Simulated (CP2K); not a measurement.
# Core excitations of 2-mercaptothiophene, part 2 of 2

Wanted: line positions and strengths at the C K edge of 2-mercaptothiophene.

CP2K 2026.2; core excitations of 2-mercaptothiophene by linear-response TDDFT with core-valence separation.

So far. Step 2 (Relaxing the start structure): The optimisation converged. Bond lengths (Å): S1–C2 1.759, C2–C3 1.381, C2–S6 1.731, C3–C4 1.424, C4–C5 1.374, C5–S6 1.724, S–H 1.350, C–H 1.085 to 1.088.

## (4) GW2X correction, C K edge

Level of this step: core excitations by linear-response TDDFT with core-valence separation, all-electron GAPW, PBEh(45%), GW2X correction of the core level (CP2K).

Changed: GW2X switched on. The orbitals of the earlier run with this functional and basis are copied in, so most of the SCF is skipped.

run.inp

```
&GLOBAL
  PROJECT mol
  RUN_TYPE ENERGY
  PRINT_LEVEL LOW
  PREFERRED_DIAG_LIBRARY SCALAPACK
&END GLOBAL
&FORCE_EVAL
  &DFT
    BASIS_SET_FILE_NAME EMSL_BASIS_SETS
    POTENTIAL_FILE_NAME POTENTIAL
    AUTO_BASIS RI_XAS MEDIUM
    CHARGE 0
    &MGRID
      CUTOFF 300
      REL_CUTOFF 50
      NGRIDS 5
    &END MGRID
    &QS
      METHOD GAPW
    &END QS
    &POISSON
      PERIODIC NONE
      PSOLVER WAVELET
    &END POISSON
    &SCF
      SCF_GUESS RESTART
      EPS_SCF 1.0E-07
      MAX_SCF 60
    &END SCF
    &XC
      &XC_FUNCTIONAL
        &HYB_GGA_XC_PBEH
          _BETA 0.45
        &END HYB_GGA_XC_PBEH
      &END XC_FUNCTIONAL
      &HF
        FRACTION 0.45
        &MEMORY
          MAX_MEMORY 4800
        &END MEMORY
      &END HF
    &END XC
    &XAS_TDP
      &DONOR_STATES
        DEFINE_EXCITED BY_INDEX
        ATOM_LIST 2 3 4 5
        STATE_TYPES 1s 1s 1s 1s
        N_SEARCH 14
        LOCALIZE
      &END DONOR_STATES
      TAMM_DANCOFF T
      N_EXCITED 30
      GRID C 150 200
      &KERNEL
        RI_REGION 3
        &XC_FUNCTIONAL
          &HYB_GGA_XC_PBEH
            _BETA 0.45
          &END HYB_GGA_XC_PBEH
        &END XC_FUNCTIONAL
        &EXACT_EXCHANGE
          FRACTION 0.45
        &END EXACT_EXCHANGE
      &END KERNEL
      &GW2X
      &END GW2X
    &END XAS_TDP
    &LOCALIZE
    &END LOCALIZE
  &END DFT
  &SUBSYS
    &CELL
      ABC 14 14 14
      PERIODIC NONE
    &END CELL
    &TOPOLOGY
      &CENTER_COORDINATES
      &END CENTER_COORDINATES
    &END TOPOLOGY
    &COORD
      S     2.705671   -0.095886   -0.129482
      C     0.954988    0.042393   -0.037434
      C     0.059721   -1.007913   -0.099618
      C    -1.294388   -0.577507    0.001554
      C    -1.418034    0.784423    0.138109
      S     0.126711    1.550945    0.144890
      H     2.968855    1.223243   -0.012043
      H     0.362881   -2.046238   -0.214559
      H    -2.146511   -1.253295   -0.027315
      H    -2.319894    1.379834    0.235899
    &END COORD
    &KIND S
      BASIS_SET aug-cc-pVDZ
      POTENTIAL ALL
    &END KIND
    &KIND C
      BASIS_SET aug-cc-pVDZ
      POTENTIAL ALL
    &END KIND
    &KIND H
      BASIS_SET aug-cc-pVDZ
      POTENTIAL ALL
    &END KIND
  &END SUBSYS
&END FORCE_EVAL
```

The run is started by

```
$ OMP_NUM_THREADS=2 cp2k.psmp -i run.inp -o run.out
```

Numbers of over 12 decimals in the logs are rounded to 6 here.

What it wrote:

```text
 [... SCF ...]
 Total energy:                                              -950.828397
 [...]
  # Start of calculations for donor state of type 1s for atom   3 of kind C
    The following localized MO(s) have been associated with the donor state(s)
    based on the overlap with the components of a minimal STO basis:
                                             Spin   MO index     overlap(sum)
                                                1          6          0.97998
    The next best overlap for spin 1 is 0.00000 for MO with index    1
    Mulliken population analysis retricted to the associated MO(s) yields:
                                                  Spin  MO index     charge
                                                     1         6      0.979
    - GW2X correction for donor MO with spin  1 and MO index    6:
                             iteration                convergence (eV)
                                     1                       11.319536
                                     2                        2.278818
                                     3                        0.035388
                                     4                        0.000007
      Final GW2X shift for this donor MO (eV):   5.468702
    Calculations done:
    First singlet XAS excitation energy (eV):                287.349117
    Ionization potentials for XPS (GW2X):                    291.712396
  # Start of calculations for donor state of type 1s for atom   4 of kind C
    The following localized MO(s) have been associated with the donor state(s)
    based on the overlap with the components of a minimal STO basis:
                                             Spin   MO index     overlap(sum)
                                                1          5          0.98237
    The next best overlap for spin 1 is 0.00000 for MO with index    1
    Mulliken population analysis retricted to the associated MO(s) yields:
                                                  Spin  MO index     charge
                                                     1         5      0.981
    - GW2X correction for donor MO with spin  1 and MO index    5:
                             iteration                convergence (eV)
[...]
Final GW2X shift for this donor MO (eV):   5.608686
    Calculations done:
    First singlet XAS excitation energy (eV):                287.395895
    Ionization potentials for XPS (GW2X):                    291.943033
  # Computing the RI 3-center Exchange integrals for batch    2(/   2) of 2 atoms of kind: C
  # Start of calculations for donor state of type 1s for atom   2 of kind C
    The following localized MO(s) have been associated with the donor state(s)
    based on the overlap with the components of a minimal STO basis:
                                             Spin   MO index     overlap(sum)
                                                1          3          0.98122
    The next best overlap for spin 1 is 0.00000 for MO with index    1
    Mulliken population analysis retricted to the associated MO(s) yields:
                                                  Spin  MO index     charge
                                                     1         3      0.980
    - GW2X correction for donor MO with spin  1 and MO index    3:
                             iteration                convergence (eV)
[...]
Final GW2X shift for this donor MO (eV):   4.545638
    Calculations done:
    First singlet XAS excitation energy (eV):                287.227078
    Ionization potentials for XPS (GW2X):                    292.355153
  # Start of calculations for donor state of type 1s for atom   5 of kind C
    The following localized MO(s) have been associated with the donor state(s)
    based on the overlap with the components of a minimal STO basis:
                                             Spin   MO index     overlap(sum)
                                                1          4          0.98239
    The next best overlap for spin 1 is 0.00000 for MO with index    1
    Mulliken population analysis retricted to the associated MO(s) yields:
                                                  Spin  MO index     charge
                                                     1         4      0.981
    - GW2X correction for donor MO with spin  1 and MO index    4:
                             iteration                convergence (eV)
[...]
3                        0.053702
                                     4                        0.000018
      Final GW2X shift for this donor MO (eV):   5.125879
    Calculations done:
    First singlet XAS excitation energy (eV):                287.042807
    Ionization potentials for XPS (GW2X):                    291.979203
  !===========================================================================!
  !     End of TDDFPT driven X-rays absorption spectroscopy calculations      !
  !===========================================================================!
 ENERGY| Total FORCE_EVAL ( QS ) energy [hartree]           -948.839820
```

Run time: 47 s. Hardware: 2 threads of Arm Neoverse V1, shared host; peak memory 2.2 GiB; 79 s of CPU time.

The closing ENERGY line (-948.840 Ha) differs from the SCF total energy (-950.828 Ha); it is printed after the GW2X step and isn't used here.

Against PBEh(45%) in aug-cc-pVDZ, the leading lines move by +4.55 eV (C2, to 287.23), +5.47 eV (C3, to 287.35), +5.61 eV (C4, to 287.40) and +5.12 eV (C5, to 287.04).

| atom | GW2X shift (eV) | core ionisation energy (eV) | leading line (eV) | term value (eV) |
| --- | --- | --- | --- | --- |
| C2 | 4.55 | 292.36 | 287.23 | 5.13 |
| C3 | 5.47 | 291.71 | 287.35 | 4.36 |
| C4 | 5.61 | 291.94 | 287.40 | 4.54 |
| C5 | 5.13 | 291.98 | 287.04 | 4.94 |

## (5) Another basis, C K edge

Changed: basis from aug-cc-pVDZ to 6-311G**.

run.inp

```
&GLOBAL
  PROJECT mol
  RUN_TYPE ENERGY
  PRINT_LEVEL LOW
  PREFERRED_DIAG_LIBRARY SCALAPACK
&END GLOBAL
&FORCE_EVAL
  &DFT
    BASIS_SET_FILE_NAME EMSL_BASIS_SETS
    POTENTIAL_FILE_NAME POTENTIAL
    AUTO_BASIS RI_XAS MEDIUM
    CHARGE 0
    &MGRID
      CUTOFF 300
      REL_CUTOFF 50
      NGRIDS 5
    &END MGRID
    &QS
      METHOD GAPW
    &END QS
    &POISSON
      PERIODIC NONE
      PSOLVER WAVELET
    &END POISSON
    &SCF
      SCF_GUESS ATOMIC
      EPS_SCF 1.0E-07
      MAX_SCF 60
    &END SCF
    &XC
      &XC_FUNCTIONAL
        &HYB_GGA_XC_PBEH
          _BETA 0.45
        &END HYB_GGA_XC_PBEH
      &END XC_FUNCTIONAL
      &HF
        FRACTION 0.45
        &MEMORY
          MAX_MEMORY 4800
        &END MEMORY
      &END HF
    &END XC
    &XAS_TDP
      &DONOR_STATES
        DEFINE_EXCITED BY_INDEX
        ATOM_LIST 2 3 4 5
        STATE_TYPES 1s 1s 1s 1s
        N_SEARCH 14
        LOCALIZE
      &END DONOR_STATES
      TAMM_DANCOFF T
      N_EXCITED 30
      GRID C 150 200
      &KERNEL
        RI_REGION 3
        &XC_FUNCTIONAL
          &HYB_GGA_XC_PBEH
            _BETA 0.45
          &END HYB_GGA_XC_PBEH
        &END XC_FUNCTIONAL
        &EXACT_EXCHANGE
          FRACTION 0.45
        &END EXACT_EXCHANGE
      &END KERNEL
    &END XAS_TDP
    &LOCALIZE
    &END LOCALIZE
  &END DFT
  &SUBSYS
    &CELL
      ABC 14 14 14
      PERIODIC NONE
    &END CELL
    &TOPOLOGY
      &CENTER_COORDINATES
      &END CENTER_COORDINATES
    &END TOPOLOGY
    &COORD
      S     2.705671   -0.095886   -0.129482
      C     0.954988    0.042393   -0.037434
      C     0.059721   -1.007913   -0.099618
      C    -1.294388   -0.577507    0.001554
      C    -1.418034    0.784423    0.138109
      S     0.126711    1.550945    0.144890
      H     2.968855    1.223243   -0.012043
      H     0.362881   -2.046238   -0.214559
      H    -2.146511   -1.253295   -0.027315
      H    -2.319894    1.379834    0.235899
    &END COORD
    &KIND S
      BASIS_SET 6-311G**
      POTENTIAL ALL
    &END KIND
    &KIND C
      BASIS_SET 6-311G**
      POTENTIAL ALL
    &END KIND
    &KIND H
      BASIS_SET 6-311G**
      POTENTIAL ALL
    &END KIND
  &END SUBSYS
&END FORCE_EVAL
```

What it wrote:

```text
 [... SCF ...]
 Total energy:                                              -950.844837
 [...]
  # Start of calculations for donor state of type 1s for atom   3 of kind C
    The following localized MO(s) have been associated with the donor state(s)
    based on the overlap with the components of a minimal STO basis:
                                             Spin   MO index     overlap(sum)
                                                1          6          0.99921
[...]
Mulliken population analysis retricted to the associated MO(s) yields:
                                                  Spin  MO index     charge
                                                     1         4      1.000
    Calculations done:
    First singlet XAS excitation energy (eV):                281.658163
  !===========================================================================!
  !     End of TDDFPT driven X-rays absorption spectroscopy calculations      !
  !===========================================================================!
 ENERGY| Total FORCE_EVAL ( QS ) energy [hartree]           -950.844837
```

Wall time 80 s (2 threads); peak memory 1.8 GiB.

Against PBEh(45%) in aug-cc-pVDZ, the leading lines move by -0.20 eV (C2, to 282.48), -0.26 eV (C3, to 281.62), -0.25 eV (C4, to 281.54) and -0.26 eV (C5, to 281.66). The next line of C2 over the strength cut lies 1.82 eV higher, against 1.88.

| atom | energy (eV) | states | strength, one atom |
| --- | --- | --- | --- |
| C2 (bonded to C and 2 S) | 282.48 | 1 | 0.0548 |
|  | 284.30 | 1 | 0.0174 |
|  | 284.76 | 1 | 0.0475 |
|  | 286.51 | 1 | 0.0097 |
| C3 (bonded to 2 C and H) | 281.62 | 1 | 0.0432 |
|  | 283.87 | 1 | 0.0118 |
|  | 284.05 | 1 | 0.0036 |
|  | 284.48 | 1 | 0.0136 |
| C4 (bonded to 2 C and H) | 281.54 | 1 | 0.0482 |
|  | 283.98 | 1 | 0.0105 |
|  | 284.30 | 1 | 0.0066 |
|  | 284.81 | 1 | 0.0179 |
| C5 (bonded to C, S and H) | 281.66 | 1 | 0.0500 |
|  | 283.75 | 1 | 0.0313 |
|  | 285.19 | 1 | 0.0101 |
|  | 285.52 | 1 | 0.0213 |

## (6) Full TDDFT, C K edge

Changed: the Tamm–Dancoff approximation dropped. The orbitals of the earlier run with this functional and basis are copied in, so most of the SCF is skipped.

run.inp

```
&GLOBAL
  PROJECT mol
  RUN_TYPE ENERGY
  PRINT_LEVEL LOW
  PREFERRED_DIAG_LIBRARY SCALAPACK
&END GLOBAL
&FORCE_EVAL
  &DFT
    BASIS_SET_FILE_NAME EMSL_BASIS_SETS
    POTENTIAL_FILE_NAME POTENTIAL
    AUTO_BASIS RI_XAS MEDIUM
    CHARGE 0
    &MGRID
      CUTOFF 300
      REL_CUTOFF 50
      NGRIDS 5
    &END MGRID
    &QS
      METHOD GAPW
    &END QS
    &POISSON
      PERIODIC NONE
      PSOLVER WAVELET
    &END POISSON
    &SCF
      SCF_GUESS RESTART
      EPS_SCF 1.0E-07
      MAX_SCF 60
    &END SCF
    &XC
      &XC_FUNCTIONAL
        &HYB_GGA_XC_PBEH
          _BETA 0.45
        &END HYB_GGA_XC_PBEH
      &END XC_FUNCTIONAL
      &HF
        FRACTION 0.45
        &MEMORY
          MAX_MEMORY 4800
        &END MEMORY
      &END HF
    &END XC
    &XAS_TDP
      &DONOR_STATES
        DEFINE_EXCITED BY_INDEX
        ATOM_LIST 2 3 4 5
        STATE_TYPES 1s 1s 1s 1s
        N_SEARCH 14
        LOCALIZE
      &END DONOR_STATES
      TAMM_DANCOFF F
      N_EXCITED 30
      GRID C 150 200
      &KERNEL
        RI_REGION 3
        &XC_FUNCTIONAL
          &HYB_GGA_XC_PBEH
            _BETA 0.45
          &END HYB_GGA_XC_PBEH
        &END XC_FUNCTIONAL
        &EXACT_EXCHANGE
          FRACTION 0.45
        &END EXACT_EXCHANGE
      &END KERNEL
    &END XAS_TDP
    &LOCALIZE
    &END LOCALIZE
  &END DFT
  &SUBSYS
    &CELL
      ABC 14 14 14
      PERIODIC NONE
    &END CELL
    &TOPOLOGY
      &CENTER_COORDINATES
      &END CENTER_COORDINATES
    &END TOPOLOGY
    &COORD
      S     2.705671   -0.095886   -0.129482
      C     0.954988    0.042393   -0.037434
      C     0.059721   -1.007913   -0.099618
      C    -1.294388   -0.577507    0.001554
      C    -1.418034    0.784423    0.138109
      S     0.126711    1.550945    0.144890
      H     2.968855    1.223243   -0.012043
      H     0.362881   -2.046238   -0.214559
      H    -2.146511   -1.253295   -0.027315
      H    -2.319894    1.379834    0.235899
    &END COORD
    &KIND S
      BASIS_SET aug-cc-pVDZ
      POTENTIAL ALL
    &END KIND
    &KIND C
      BASIS_SET aug-cc-pVDZ
      POTENTIAL ALL
    &END KIND
    &KIND H
      BASIS_SET aug-cc-pVDZ
      POTENTIAL ALL
    &END KIND
  &END SUBSYS
&END FORCE_EVAL
```

What it wrote:

```text
 [... SCF ...]
 Total energy:                                              -950.828397
 [...]
  # Start of calculations for donor state of type 1s for atom   3 of kind C
    The following localized MO(s) have been associated with the donor state(s)
    based on the overlap with the components of a minimal STO basis:
                                             Spin   MO index     overlap(sum)
                                                1          6          0.97998
[...]
Mulliken population analysis retricted to the associated MO(s) yields:
                                                  Spin  MO index     charge
                                                     1         4      0.981
    Calculations done:
    First singlet XAS excitation energy (eV):                281.916253
  !===========================================================================!
  !     End of TDDFPT driven X-rays absorption spectroscopy calculations      !
  !===========================================================================!
 ENERGY| Total FORCE_EVAL ( QS ) energy [hartree]           -950.828397
```

The job ended after 44 s (2 threads; peak memory 2.1 GiB; 75 s of CPU time).

Against PBEh(45%) in aug-cc-pVDZ, the leading lines stay where they were.

## (7) Scalar relativity, C K edge

Changed: relativity from none to ZORA.

run.inp

```
&GLOBAL
  PROJECT mol
  RUN_TYPE ENERGY
  PRINT_LEVEL LOW
  PREFERRED_DIAG_LIBRARY SCALAPACK
&END GLOBAL
&FORCE_EVAL
  &DFT
    BASIS_SET_FILE_NAME EMSL_BASIS_SETS
    POTENTIAL_FILE_NAME POTENTIAL
    AUTO_BASIS RI_XAS MEDIUM
    CHARGE 0
    &MGRID
      CUTOFF 300
      REL_CUTOFF 50
      NGRIDS 5
    &END MGRID
    &QS
      METHOD GAPW
    &END QS
    &POISSON
      PERIODIC NONE
      PSOLVER WAVELET
    &END POISSON
    &SCF
      SCF_GUESS ATOMIC
      EPS_SCF 1.0E-07
      MAX_SCF 60
    &END SCF
    &RELATIVISTIC
      METHOD ZORA
      ZORA_TYPE MP
      TRANSFORMATION ATOM
    &END RELATIVISTIC
    &XC
      &XC_FUNCTIONAL
        &HYB_GGA_XC_PBEH
          _BETA 0.45
        &END HYB_GGA_XC_PBEH
      &END XC_FUNCTIONAL
      &HF
        FRACTION 0.45
        &MEMORY
          MAX_MEMORY 4800
        &END MEMORY
      &END HF
    &END XC
    &XAS_TDP
      &DONOR_STATES
        DEFINE_EXCITED BY_INDEX
        ATOM_LIST 2 3 4 5
        STATE_TYPES 1s 1s 1s 1s
        N_SEARCH 14
        LOCALIZE
      &END DONOR_STATES
      TAMM_DANCOFF T
      N_EXCITED 30
      GRID C 150 200
      &KERNEL
        RI_REGION 3
        &XC_FUNCTIONAL
          &HYB_GGA_XC_PBEH
            _BETA 0.45
          &END HYB_GGA_XC_PBEH
        &END XC_FUNCTIONAL
        &EXACT_EXCHANGE
          FRACTION 0.45
        &END EXACT_EXCHANGE
      &END KERNEL
    &END XAS_TDP
    &LOCALIZE
    &END LOCALIZE
  &END DFT
  &SUBSYS
    &CELL
      ABC 14 14 14
      PERIODIC NONE
    &END CELL
    &TOPOLOGY
      &CENTER_COORDINATES
      &END CENTER_COORDINATES
    &END TOPOLOGY
    &COORD
      S     2.705671   -0.095886   -0.129482
      C     0.954988    0.042393   -0.037434
      C     0.059721   -1.007913   -0.099618
      C    -1.294388   -0.577507    0.001554
      C    -1.418034    0.784423    0.138109
      S     0.126711    1.550945    0.144890
      H     2.968855    1.223243   -0.012043
      H     0.362881   -2.046238   -0.214559
      H    -2.146511   -1.253295   -0.027315
      H    -2.319894    1.379834    0.235899
    &END COORD
    &KIND S
      BASIS_SET aug-cc-pVDZ
      POTENTIAL ALL
    &END KIND
    &KIND C
      BASIS_SET aug-cc-pVDZ
      POTENTIAL ALL
    &END KIND
    &KIND H
      BASIS_SET aug-cc-pVDZ
      POTENTIAL ALL
    &END KIND
  &END SUBSYS
&END FORCE_EVAL
```

What it wrote:

```text
 [... SCF ...]
 Total energy:                                              -953.977324
 [...]
  # Start of calculations for donor state of type 1s for atom   3 of kind C
    The following localized MO(s) have been associated with the donor state(s)
    based on the overlap with the components of a minimal STO basis:
                                             Spin   MO index     overlap(sum)
                                                1          6          0.96484
[...]
Mulliken population analysis retricted to the associated MO(s) yields:
                                                  Spin  MO index     charge
                                                     1         4      0.968
    Calculations done:
    First singlet XAS excitation energy (eV):                282.161226
  !===========================================================================!
  !     End of TDDFPT driven X-rays absorption spectroscopy calculations      !
  !===========================================================================!
 ENERGY| Total FORCE_EVAL ( QS ) energy [hartree]           -953.977324
```

Elapsed: 1.9 min, on 2 threads; peak memory 2.2 GiB; 3.2 min of CPU time.

Against PBEh(45%) in aug-cc-pVDZ, the leading lines move by +0.22 eV (C2, to 282.90), +0.21 eV (C3, to 282.09), +0.24 eV (C4, to 282.03) and +0.24 eV (C5, to 282.16). The next line of C2 over the strength cut lies 1.95 eV higher, against 1.88.

## (8) The C K edge level by level

| level | exact exchange (%) | C2 (eV) | C3 (eV) | C4 (eV) | C5 (eV) |
| --- | --- | --- | --- | --- | --- |
| PBEh(45%) | 45 | 282.68 | 281.88 | 281.79 | 281.92 |
| PBEh(45%) + GW2X | 45 | 287.23 | 287.35 | 287.40 | 287.04 |

Leading lines.

## (9) Summary of results

* C 1s ionisation energy, PBEh(45%) + GW2X: C2 292.36, C3 291.71, C4 291.94 and C5 291.98 eV
* C K edge, leading lines, PBEh(45%) + GW2X: C2 287.23 eV, C3 287.35 eV, C4 287.40 eV and C5 287.04 eV

In words: ZORA raises the C K line by 0.22 eV in this basis. At PBEh(45%) + GW2X the leading lines run from C5 (bonded to C, S and H) to C4 (bonded to 2 C and H) over 0.36 eV. Not shown: BHandHLYP + GW2X at the C K edge and BHandHLYP at the C K edge, which gave a spurious low root or one that runs against the share of exact exchange. Lines are vertical, at one geometry, with no vibrational structure. GW2X ionisation energies and lines can be off by 1 to 2 eV either way, and a good line position may hide errors that cancel. These values hold no scalar relativity, about 0.1 eV for C 1s. Rydberg lines, and the discretised continuum above threshold, depend on the basis and the box.

[Banner, clock and machine lines of the logs are left out without a mark of their own.]

[Logs are printed without paths, hosts, clocks, repeated set-up lines and the standing remarks that a program may print on its own settings, such as how far it seeks lower states.]

[Hosts, paths, dates, database ids (printed as entryN), source tags and the programs' standing remarks are cut or masked in the printed files.]
